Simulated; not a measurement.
Computed results, one entry a study.

```json
{"subject": "Simulated STM of Pd(331)", "lattice_ang": [[2.7506, 0.0, 0.0], [-1.3753, 5.9949, 0.0], [0.0, 0.0, 25.9243]], "atoms": [["Pd", 0.0526, 0.1053, 0.3279], ["Pd", 0.7368, 0.4737, 0.3623], ["Pd", 0.4211, 0.8421, 0.3967], ["Pd", 0.106, 0.2121, 0.4332], ["Pd", 0.7925, 0.5847, 0.4685], ["Pd", 0.4773, 0.9539, 0.5039], ["Pd", 0.1613, 0.3216, 0.5393], ["Pd", 0.8476, 0.6939, 0.574], ["Pd", 0.5346, 0.0678, 0.6118], ["Pd", 0.2146, 0.4279, 0.6459], ["Pd", 0.898, 0.7952, 0.677]], "method": "plane-wave DFT, PBE, built-in PAW; Tersoff-Hamann images (and 1 further level or step)", "program": "unnamed code", "settings_of_one_run": "cutoff 420 eV, 22×10×1 k-mesh, Fermi-Dirac occupations, smearing width 0.05 eV, surface Pd(331), biases (-0.3, -1, -2, 0.3, 1, 2) V, heights (2.5, 4) Å", "cost": "4 runs, 25 min in all on 4 threads of Arm Neoverse N1, shared host (the runs of this entry)", "notes": "The program’s warnings: xc potential rough in thin density. The in-plane cell was held at the value typed in, not relaxed. Spin-orbit coupling is left out, which matters for the bands of elements this heavy.", "results": {"work_function": "4.93 eV", "filled_states_sample_bias_minus_0p3_v_setpoint_the_mean_density_at_2p5_a": "corrugation 1.2 Å, highest over Pd", "filled_states_sample_bias_minus_0p3_v_setpoint_the_mean_density_at_4_a": "corrugation 0.69 Å, highest over Pd", "filled_states_sample_bias_minus_1_v_setpoint_the_mean_density_at_2p5_a": "corrugation 1.0 Å, highest over Pd", "filled_states_sample_bias_minus_1_v_setpoint_the_mean_density_at_4_a": "corrugation 0.59 Å, highest over Pd", "filled_states_sample_bias_minus_2_v_setpoint_the_mean_density_at_2p5_a": "corrugation 0.93 Å, highest over Pd", "filled_states_sample_bias_minus_2_v_setpoint_the_mean_density_at_4_a": "corrugation 0.56 Å, highest over Pd", "empty_states_sample_bias_plus_0p3_v_setpoint_the_mean_density_at_2p5_a": "corrugation 1.1 Å, highest over Pd", "empty_states_sample_bias_plus_0p3_v_setpoint_the_mean_density_at_4_a": "corrugation 0.70 Å, highest over Pd", "empty_states_sample_bias_plus_1_v_setpoint_the_mean_density_at_2p5_a": "corrugation 0.96 Å, highest over Pd", "empty_states_sample_bias_plus_1_v_setpoint_the_mean_density_at_4_a": "corrugation 0.53 Å, highest over Pd", "empty_states_sample_bias_plus_2_v_setpoint_the_mean_density_at_2p5_a": "corrugation 0.98 Å, highest over Pd", "empty_states_sample_bias_plus_2_v_setpoint_the_mean_density_at_4_a": "corrugation 0.57 Å, highest over Pd"}}
```

[Logs are printed without paths, hosts, clocks, repeated set-up lines and the standing remarks that a program may print on its own settings, such as how far it seeks lower states.]

[Hosts, paths, dates, database ids (printed as entryN), source tags and the programs' standing remarks are cut or masked in the printed files.]
